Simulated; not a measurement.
# How the conductance of NbC/ScN/NbC changes with thickness, part 4 of 6

Wanted: T(E), the conductance and its decay constant for NbC/ScN/NbC. Both electrodes are NbC rock salt(111); the barrier is ScN rock salt(111) (N and N faces). In the first transport cell, after relaxation, the nearest pair of electrode and barrier is C–N at 2.31 Å, at a slant, at the lower face and C–N at 2.31 Å, at a slant, at the upper one. PBE all but closes the gap of ScN, so the layer may be no tunnel barrier here. All share a net of side 3.182 Å, which strains the lower electrode by +0.0 % and the barrier by -0.4 %, against typed lattice constants near PBE's. The first steps treat the bulk electrodes alone.

PBE DFT, plane waves, PAW files (the session's first sound run).

So far, transmission at the Fermi level (a spin, zone mean): step 4 (the open system: T(E)) 0.226. Also channels of the lower lead: step 4 1.33.

## Step 5: Conductance on a fine mesh, atomic planes in the barrier 5, gap between the electrodes 7.67 Å

Level of this step: PBE DFT, plane waves, PAW files; ballistic transmission by layer matching between semi-infinite leads.

System of this step: NbC/ScN/NbC. The cell holds 35 atoms: 16 C, 14 Nb, 3 N and 2 Sc. Its edges and angles: a = 3.182 Å, b = 3.182 Å, c = 57.408 Å, α = 90.0°, β = 90.0°, γ = 120.0°. Regions: left electrode, 15 atoms (8 C and 7 Nb); barrier, 5 atoms (3 N and 2 Sc); right electrode, 15 atoms (8 C and 7 Nb). Vacuum lies along c.

The conductance needs T(E) within ten thermal energies of the Fermi level, on steps under 1.5 kT, and a finer mesh (30×30), since the current can rest on few wavevectors.

File input.yaml:

```yaml
crystal:
  lattice:
    - [3.182, 0.0, 0.0]
    - [-1.591, 2.7556928348, 0.0]
    - [0.0, 0.0, 57.4075353444]
  atoms:
    - { symbol: C, position: [0.66666667, 0.33333333, 0.1219352121] }
    - { symbol: Nb, position: [0.0, 0.0, 0.1444337528] }
    - { symbol: C, position: [0.33333333, 0.66666667, 0.1669322936] }
    - { symbol: Nb, position: [0.66666667, 0.33333333, 0.1894308343] }
    - { symbol: C, position: [0.0, 0.0, 0.211929375] }
    - { symbol: Nb, position: [0.33333333, 0.66666667, 0.2344279157] }
    - { symbol: C, position: [0.66666667, 0.33333333, 0.2569264564] }
    - { symbol: Nb, position: [0.0, 0.0, 0.2794249972] }
    - { symbol: C, position: [0.33333333, 0.66666667, 0.3019235379] }
    - { symbol: Nb, position: [0.66666667, 0.33333333, 0.3244220786] }
    - { symbol: C, position: [0.0, 0.0, 0.3469206193] }
    - { symbol: Nb, position: [0.33333333, 0.66666667, 0.36941916] }
    - { symbol: C, position: [0.66666667, 0.33333333, 0.3919177008] }
    - { symbol: Nb, position: [0.0, 0.0, 0.4144162415] }
    - { symbol: C, position: [0.33333333, 0.66666667, 0.4331619432] }
    - { symbol: "N", position: [0.66666667, 0.33333333, 0.4576339773] }
    - { symbol: Sc, position: [0.0, 0.0, 0.4765611818] }
    - { symbol: "N", position: [0.33333333, 0.66666667, 0.5000000128] }
    - { symbol: Sc, position: [0.66666667, 0.33333333, 0.5234388206] }
    - { symbol: "N", position: [0.0, 0.0, 0.5423660441] }
    - { symbol: C, position: [0.33333333, 0.66666667, 0.5668380489] }
    - { symbol: Nb, position: [0.66666667, 0.33333333, 0.5855837585] }
    - { symbol: C, position: [0.0, 0.0, 0.6080822992] }
    - { symbol: Nb, position: [0.33333333, 0.66666667, 0.63058084] }
    - { symbol: C, position: [0.66666667, 0.33333333, 0.6530793807] }
    - { symbol: Nb, position: [0.0, 0.0, 0.6755779214] }
    - { symbol: C, position: [0.33333333, 0.66666667, 0.6980764621] }
    - { symbol: Nb, position: [0.66666667, 0.33333333, 0.7205750028] }
    - { symbol: C, position: [0.0, 0.0, 0.7430735436] }
    - { symbol: Nb, position: [0.33333333, 0.66666667, 0.7655720843] }
    - { symbol: C, position: [0.66666667, 0.33333333, 0.788070625] }
    - { symbol: Nb, position: [0.0, 0.0, 0.8105691657] }
    - { symbol: C, position: [0.33333333, 0.66666667, 0.8330677064] }
    - { symbol: Nb, position: [0.66666667, 0.33333333, 0.8555662472] }
    - { symbol: C, position: [0.0, 0.0, 0.8780647879] }
kpoints:
  mp_grid: { grid: [12, 12, 1] }
scf:
  occupations: { method: fermi_dirac, width: 0.1 }
  max_iter: 150
hamiltonian:
  xc: pbe
output:
  transmission:
    kmesh: [30, 30]
    e_range: [-0.26, 0.27]
    de: 0.0375
    leads: [[6, 8], [27, 29]]
```

Command:

```
dft run input.yaml --threads 4 --pin off --max-ram 12288MiB --backend cpu --events-out ev --progress --plain --runs-dir out
```

Numbers of over 12 decimals in the logs are rounded to 6 here.

Log:

```text
[...]
Crystal: 35 atoms, lattice volume = 503.385 Å³
Basis set: ecut = 420 eV, 9887 PW (Γ)
Bands: 177, of which v1, the nominal top of the filled ones, is band 142 counted from 1 (141 counted from 0)
Symmetry: 12 space group operations
[...]
k-points: 19 of 144
[...]
SCF iter   1: F=—  HF=-73175.025068 eV  |F-HF|=—  |Δ(HF+E_count)|=         —  Δρ=1.32e-2  dr2=1.97e1  ethr=1.77e-3  ⟨swp⟩=6.2  Hψ=14727  notcnv=0
[...]
SCF iter   9: F=-73174.755685 eV  HF=-73174.755685 eV  |F-HF|=6.57e-8  |Δ(HF+E_count)|=   1.36e-7  Δρ=2.18e-6  dr2=8.21e-8  ethr=3.53e-11  ⟨swp⟩=9.0  Hψ=12765  notcnv=0
SCF 1 converged in 9 iterations: F = -73174.755685 eV  dr2 = 8.21e-8
[...]
transmission: 449 of 4459 steps passed
transmission: 894 of 4459 steps passed
[...]
transmission: 4459 of 4459 steps passed
SCF converged after 9 iterations
Free energy (F): -73174.755685 eV
[...]
Internal energy: -73174.165178 eV  (E = F + TS)
E sigma→0 (E₀):  -73174.460431 eV
Entropy (-TS):   -0.590507 eV (-16.872 meV/atom)
Fermi energy:    11.536090 eV
[...]
--- Band table (eV; the first three rows and the last of 19) ---
  k-point 0: bands = [... 138 lower, 10.9921, 11.2230, 11.4431, 11.4431, 11.4480, 11.4480, 11.4522, 11.4522, ... 31 higher]
  k-point 1: bands = [... 138 lower, 11.0272, 11.0287, 11.3237, 11.3707, 11.4316, 11.6100, 11.6709, 11.6788, ... 31 higher]
  k-point 2: bands = [... 138 lower, 10.9734, 11.0565, 11.1348, 11.1856, 11.2251, 11.4563, 11.5132, 11.6686, ... 31 higher]
  k-point 18: bands = [... 138 lower, 11.7607, 11.7607, 12.3643, 12.3643, 12.3895, 12.3903, 12.3903, 12.3904, ... 31 higher]
--- Transmission ---
  basis      : 85 plane waves across, 49 finite elements along
  points     : 91, standing for a mesh of 30 x 30
  filling    : by the input's occupations and mesh, since the crystals that have channels conduct as metals do. If one of these is a semiconductor, that mesh has misplaced its level
[...]
filled         : 2.7 meV over the level at which it is neutral
    channels       : 1.273333e0 a spin
    conductance    : 1.1181e15 S/m² at 300 K; may be off by some 0.0 % by where its bands' edges are placed, 3.9 % from the k-mesh, 0.0 % from the distance to neutral
    slowest decay  : 0.1760 /Å at (0.3333, 0.3000)
[...]
filled         : 0.7 meV over the level at which it is neutral
    channels       : 1.273333e0 a spin
[...]
slowest decay  : 0.1768 /Å at (0.3333, 0.3000)
  junction   : crystal 0 to crystal 1, 15.93 to 41.25 Å
    transmission   : 3.882275e-1 a spin
    conductance    : 3.4344e14 S/m² at 300 K (3.5316e14 on every other point, 3.4571e14 on every other energy)
    error estimate : 0.7 % from the energy spacing and 0.4 % from band edges of the leads and from resonances (wavevectors taken as independent; lower de), 5.8 % from the k-mesh, 45.7 % from the steps of its leads' Hamiltonians or their offsets (lay more layers), 0.0 % from the distance to neutral
    resistance     : 2.0179e-3 Ω µm² beyond half of each lead's own
```

The job ended after 2.9 min (4 threads of Arm Neoverse V1, shared host; peak memory 2.8 GiB; 11 min of CPU time).

Numbers from this step:

```
free energy                                         : -73174.7557 eV
Fermi energy                                        : 11.54 eV
transmission at the Fermi level (a spin, zone mean) : 0.3882
channels of the lower lead                          : 1.273
channels of the upper lead                          : 1.273
potential step in the lower lead                    : 64.9 meV
ballistic conductance of the lower lead             : 1.12e15 S/m²
potential step in the upper lead                    : 11.6 meV
ballistic conductance of the upper lead             : 1.12e15 S/m²
junction conductance                                : 3.43e14 S/m²
error estimates by source, in the log's order       : 0.7, 0.4, 5.8, 45.7, 0 %
resistance-area product beyond the leads            : 0.002018 Ω um²
```

One spin. Table of transmission, zone mean by energy, zero at the Fermi level:

| energy (eV) | transmission, zone mean |
| --- | --- |
| -0.260 | 0.464 |
| -0.223 | 0.456 |
| -0.185 | 0.418 |
| -0.147 | 0.412 |
| -0.110 | 0.370 |
| -0.072 | 0.384 |
| -0.035 | 0.395 |
| 0.003 | 0.388 |
| 0.040 | 0.401 |
| 0.077 | 0.381 |
| 0.115 | 0.390 |
| 0.152 | 0.394 |
| 0.190 | 0.345 |
| 0.228 | 0.329 |
| 0.265 | 0.332 |

One spin. Table of open channels, zone mean by energy, zero at the Fermi level:

| energy (eV) | lower lead | upper lead |
| --- | --- | --- |
| -0.260 | 1.13 | 1.13 |
| -0.223 | 1.13 | 1.13 |
| -0.185 | 1.12 | 1.12 |
| -0.147 | 1.21 | 1.21 |
| -0.110 | 1.25 | 1.25 |
| -0.072 | 1.25 | 1.25 |
| -0.035 | 1.26 | 1.26 |
| 0.003 | 1.27 | 1.27 |
| 0.040 | 1.26 | 1.26 |
| 0.077 | 1.26 | 1.26 |
| 0.115 | 1.27 | 1.27 |
| 0.152 | 1.27 | 1.27 |
| 0.190 | 1.29 | 1.27 |
| 0.228 | 1.31 | 1.3 |
| 0.265 | 1.38 | 1.38 |

Transmission over k1 and k2. At 0.0025 eV from the Fermi level.

Values, 12 rows by 16 columns, each cell a mean:
```
0.20 0.26 0.17 0.21 0.48 0.42 0.17 0.24 0.27 0.11 0.06 0.13 0.07 0.08 0.15 0.07
0.05 0.22 0.31 0.37 0.78 0.58 0.68 0.36 0.31 0.18 0.05 0.16 0.31 0.08 0.33 0.08
0.06 0.47 0.53 0.73 0.87 0.98 0.98 0.88 0.67 0.54 0.52 0.21 0.02 0.12 0.24 0.01
0.06 0.63 0.62 0.88 0.96 0.76 0.37 0.54 0.83 0.98 0.73 0.57 0.36 0.04 0.23 0.09
0.07 0.26 0.65 0.94 0.85 0.23 0.21 0.26 0.29 0.33 0.85 0.89 0.66 0.12 0.08 0.06
0.24 0.27 0.33 0.70 0.90 0.48 0.23 0.60 0.52 0.34 0.41 0.91 0.72 0.35 0.27 0.24
0.16 0.17 0.23 0.36 0.85 0.88 0.28 0.22 0.54 0.38 0.20 0.57 0.91 0.65 0.29 0.21
0.03 0.08 0.05 0.25 0.79 0.74 0.86 0.54 0.28 0.19 0.27 0.60 0.99 0.72 0.67 0.18
0.01 0.20 0.27 0.05 0.29 0.64 0.85 0.87 0.91 0.70 0.79 0.96 0.88 0.82 0.70 0.38
0.01 0.10 0.12 0.05 0.06 0.13 0.23 0.36 0.56 0.90 0.81 0.84 0.75 0.42 0.34 0.14
0.05 0.21 0.33 0.13 0.32 0.15 0.06 0.24 0.30 0.28 0.65 0.65 0.63 0.24 0.29 0.20
0.20 0.08 0.05 0.01 0.02 0.05 0.04 0.19 0.27 0.14 0.08 0.19 0.18 0.04 0.12 0.24
```
Columns: k1 (b1) from -0.5 to 0.467; rows upwards: k2 (b2) from -0.5 to 0.467.

G = 3.4e14 S/m² (1/G = 0.00291 Ω µm²). The largest error estimate is 46 %, from the leads' potential steps. In the worse lead the potential repeats within 65 meV, which the program flags as too much for a lead, so G carries that doubt. By hand, Landauer's formula with T at one energy: G = (e²/h) ΣT / A = 3.874e-5 S × 0.776 / 8.769 Å² = 3.4e14 S/m², with T summed over both spins. The printed value averages T over the Fermi window and is 1.0 times this.

## Step 6: Conductance, 37 atoms

System of this step: NbC/ScN/NbC. The cell holds 37 atoms: 16 C, 14 Nb, 4 N and 3 Sc. Its edges and angles: a = 3.182 Å, b = 3.182 Å, c = 59.982 Å, α = 90.0°, β = 90.0°, γ = 120.0°. Regions: left electrode, 15 atoms (8 C and 7 Nb); barrier, 7 atoms (4 N and 3 Sc); right electrode, 15 atoms (8 C and 7 Nb). Vacuum lies along c.

Barrier layers are added or taken out in the middle, and the relaxed faces stay.

File input.yaml:

```yaml
crystal:
  lattice:
    - [3.182, 0.0, 0.0]
    - [-1.591, 2.7556928348, 0.0]
    - [0.0, 0.0, 59.9818645333]
  atoms:
    - { symbol: C, position: [0.66666667, 0.33333333, 0.1167019407] }
    - { symbol: Nb, position: [0.0, 0.0, 0.1382348788] }
    - { symbol: C, position: [0.33333333, 0.66666667, 0.1597678168] }
    - { symbol: Nb, position: [0.66666667, 0.33333333, 0.1813007548] }
    - { symbol: C, position: [0.0, 0.0, 0.2028336928] }
    - { symbol: Nb, position: [0.33333333, 0.66666667, 0.2243666309] }
    - { symbol: C, position: [0.66666667, 0.33333333, 0.2458995689] }
    - { symbol: Nb, position: [0.0, 0.0, 0.2674325069] }
    - { symbol: C, position: [0.33333333, 0.66666667, 0.2889654449] }
    - { symbol: Nb, position: [0.66666667, 0.33333333, 0.3104983829] }
    - { symbol: C, position: [0.0, 0.0, 0.332031321] }
    - { symbol: Nb, position: [0.33333333, 0.66666667, 0.353564259] }
    - { symbol: C, position: [0.66666667, 0.33333333, 0.375097197] }
    - { symbol: Nb, position: [0.0, 0.0, 0.396630135] }
    - { symbol: C, position: [0.33333333, 0.66666667, 0.4145713001] }
    - { symbol: "N", position: [0.66666667, 0.33333333, 0.4379930323] }
    - { symbol: Sc, position: [0.0, 0.0, 0.4561079103] }
    - { symbol: "N", position: [0.33333333, 0.66666667, 0.4785407828] }
    - { symbol: Sc, position: [0.66666667, 0.33333333, 0.4999999997] }
    - { symbol: "N", position: [0.0, 0.0, 0.5214592417] }
    - { symbol: Sc, position: [0.33333333, 0.66666667, 0.543892092] }
    - { symbol: "N", position: [0.66666667, 0.33333333, 0.5620069883] }
    - { symbol: C, position: [0.0, 0.0, 0.5854286923] }
    - { symbol: Nb, position: [0.33333333, 0.66666667, 0.603369865] }
    - { symbol: C, position: [0.66666667, 0.33333333, 0.624902803] }
    - { symbol: Nb, position: [0.0, 0.0, 0.646435741] }
    - { symbol: C, position: [0.33333333, 0.66666667, 0.667968679] }
    - { symbol: Nb, position: [0.66666667, 0.33333333, 0.6895016171] }
    - { symbol: C, position: [0.0, 0.0, 0.7110345551] }
    - { symbol: Nb, position: [0.33333333, 0.66666667, 0.7325674931] }
    - { symbol: C, position: [0.66666667, 0.33333333, 0.7541004311] }
    - { symbol: Nb, position: [0.0, 0.0, 0.7756333691] }
    - { symbol: C, position: [0.33333333, 0.66666667, 0.7971663072] }
    - { symbol: Nb, position: [0.66666667, 0.33333333, 0.8186992452] }
    - { symbol: C, position: [0.0, 0.0, 0.8402321832] }
    - { symbol: Nb, position: [0.33333333, 0.66666667, 0.8617651212] }
    - { symbol: C, position: [0.66666667, 0.33333333, 0.8832980593] }
kpoints:
  mp_grid: { grid: [12, 12, 1] }
scf:
  occupations: { method: fermi_dirac, width: 0.1 }
  max_iter: 150
hamiltonian:
  xc: pbe
output:
  transmission:
    kmesh: [30, 30]
    e_range: [-0.26, 0.27]
    de: 0.0375
    leads: [[6, 8], [29, 31]]
```

Log:

```text
[...]
Crystal: 37 atoms, lattice volume = 525.958 Å³
Basis set: ecut = 420 eV, 10365 PW (Γ)
Bands: 187, of which v1, the nominal top of the filled ones, is band 150 counted from 1 (149 counted from 0)
Symmetry: 12 space group operations
[...]
k-points: 19 of 144
[...]
SCF iter   1: F=—  HF=-75698.657786 eV  |F-HF|=—  |Δ(HF+E_count)|=         —  Δρ=1.32e-2  dr2=1.92e1  ethr=1.77e-3  ⟨swp⟩=6.2  Hψ=15565  notcnv=0
[...]
SCF iter  10: F=-75698.356301 eV  HF=-75698.356301 eV  |F-HF|=3.87e-8  |Δ(HF+E_count)|=   1.88e-8  Δρ=1.59e-6  dr2=4.20e-8  ethr=3.34e-11  ⟨swp⟩=9.2  Hψ=10082  notcnv=0
SCF 1 converged in 10 iterations: F = -75698.356301 eV  dr2 = 4.20e-8
[...]
transmission: 485 of 4823 steps passed
transmission: 966 of 4823 steps passed
[...]
transmission: 4823 of 4823 steps passed
SCF converged after 10 iterations
Free energy (F): -75698.356301 eV
[...]
Internal energy: -75697.751472 eV  (E = F + TS)
E sigma→0 (E₀):  -75698.053887 eV
Entropy (-TS):   -0.604830 eV (-16.347 meV/atom)
Fermi energy:    11.576424 eV
[...]
--- Band table (eV; the first three rows and the last of 19) ---
  k-point 0: bands = [... 146 lower, 11.0551, 11.3313, 11.4887, 11.4887, 11.4889, 11.4889, 11.5755, 11.5755, ... 33 higher]
  k-point 1: bands = [... 146 lower, 11.0786, 11.1652, 11.3890, 11.4689, 11.4742, 11.6534, 11.7125, 11.7184, ... 33 higher]
  k-point 2: bands = [... 146 lower, 11.1144, 11.1186, 11.1785, 11.2230, 11.3366, 11.4873, 11.5590, 11.6998, ... 33 higher]
  k-point 18: bands = [... 146 lower, 11.8036, 11.8036, 12.4052, 12.4053, 12.4309, 12.4309, 12.4314, 12.4314, ... 33 higher]
--- Transmission ---
  basis      : 85 plane waves across, 53 finite elements along
  points     : 91, standing for a mesh of 30 x 30
[...]
filled         : 2.5 meV over the level at which it is neutral
    channels       : 1.273333e0 a spin
[...]
slowest decay  : 0.1760 /Å at (0.3333, 0.3000)
[...]
filled         : 0.6 meV over the level at which it is neutral
    channels       : 1.273333e0 a spin
[...]
slowest decay  : 0.1769 /Å at (0.3333, 0.3000)
  junction   : crystal 0 to crystal 1, 15.93 to 43.82 Å
    transmission   : 1.916616e-1 a spin
[...]
resistance     : 4.7315e-3 Ω µm² beyond half of each lead's own
```

Wall time 3.2 min (4 threads); peak memory 3 GiB.

This step gave:

```
free energy                                         : -75698.3563 eV
Fermi energy                                        : 11.58 eV
transmission at the Fermi level (a spin, zone mean) : 0.1917
potential step in the lower lead                    : 64.8 meV
potential step in the upper lead                    : 12.8 meV
junction conductance                                : 1.78e14 S/m²
error estimates by source, in the log's order       : 0.1, 0.4, 10.4, 79.3, 0.5 %
resistance-area product beyond the leads            : 0.004731 Ω um²
```

One spin. Table of transmission, zone mean by energy, zero at the Fermi level:

| energy (eV) | transmission, zone mean |
| --- | --- |
| -0.260 | 0.239 |
| -0.223 | 0.242 |
| -0.185 | 0.250 |
| -0.147 | 0.253 |
| -0.110 | 0.251 |
| -0.072 | 0.251 |
| -0.035 | 0.216 |
| 0.003 | 0.192 |
| 0.040 | 0.198 |
| 0.077 | 0.190 |
| 0.115 | 0.168 |
| 0.152 | 0.141 |
| 0.190 | 0.140 |
| 0.228 | 0.118 |
| 0.265 | 0.117 |

One spin. The open channels, zone mean by energy, zero at the Fermi level:

| energy (eV) | lower lead | upper lead |
| --- | --- | --- |
| -0.260 | 1.13 | 1.13 |
| -0.223 | 1.13 | 1.13 |
| -0.185 | 1.12 | 1.12 |
| -0.147 | 1.21 | 1.21 |
| -0.110 | 1.25 | 1.25 |
| -0.072 | 1.25 | 1.25 |
| -0.035 | 1.26 | 1.25 |
| 0.003 | 1.27 | 1.27 |
| 0.040 | 1.26 | 1.26 |
| 0.077 | 1.26 | 1.26 |
| 0.115 | 1.27 | 1.27 |
| 0.152 | 1.27 | 1.27 |
| 0.190 | 1.29 | 1.27 |
| 0.228 | 1.31 | 1.3 |
| 0.265 | 1.38 | 1.38 |

Transmission over k1 and k2. At 0.0025 eV from the Fermi level.

Values, 12 rows by 16 columns, each cell a mean:
```
0.115 0.143 0.079 0.037 0.033 0.027 0.054 0.127 0.154 0.055 0.039 0.036 0.005 0.008 0.049 0.038
0.018 0.108 0.156 0.196 0.398 0.418 0.486 0.138 0.162 0.083 0.016 0.034 0.019 0.004 0.034 0.025
0.010 0.062 0.304 0.302 0.412 0.370 0.451 0.406 0.247 0.314 0.155 0.012 0.004 0.006 0.017 0.001
0.008 0.033 0.401 0.456 0.273 0.447 0.567 0.436 0.345 0.472 0.422 0.163 0.020 0.007 0.061 0.031
0.028 0.084 0.440 0.459 0.519 0.513 0.124 0.104 0.337 0.402 0.506 0.487 0.361 0.049 0.033 0.031
0.139 0.148 0.156 0.320 0.237 0.539 0.141 0.397 0.399 0.137 0.542 0.318 0.263 0.168 0.146 0.138
0.090 0.094 0.112 0.161 0.445 0.390 0.420 0.093 0.363 0.154 0.197 0.438 0.420 0.302 0.171 0.107
0.008 0.051 0.018 0.076 0.313 0.458 0.535 0.445 0.475 0.107 0.566 0.531 0.507 0.470 0.230 0.017
0.004 0.034 0.034 0.005 0.015 0.152 0.480 0.380 0.226 0.513 0.497 0.231 0.376 0.498 0.209 0.014
0.002 0.004 0.005 0.002 0.005 0.012 0.125 0.145 0.231 0.461 0.485 0.530 0.311 0.185 0.164 0.019
0.018 0.066 0.034 0.006 0.039 0.057 0.024 0.125 0.160 0.195 0.218 0.149 0.256 0.111 0.152 0.106
0.114 0.042 0.014 0.002 0.007 0.020 0.016 0.113 0.154 0.071 0.009 0.010 0.013 0.013 0.061 0.138
```
Columns: k1 (b1) from -0.5 to 0.467; rows upwards: k2 (b2) from -0.5 to 0.467.

G = 1.8e14 S/m² (1/G = 0.00563 Ω µm²), 0.52 times the step before of this kind. The largest error estimate is 79 %, from the leads' potential steps. In the worse lead the potential repeats within 65 meV, which the program flags as too much for a lead, so G carries that doubt.

[end of part 4 of 6]

[Logs are printed without paths, hosts, clocks, repeated set-up lines and the standing remarks that a program may print on its own settings, such as how far it seeks lower states.]

[Hosts, paths, dates, database ids (printed as entryN), source tags and the programs' standing remarks are cut or masked in the printed files.]
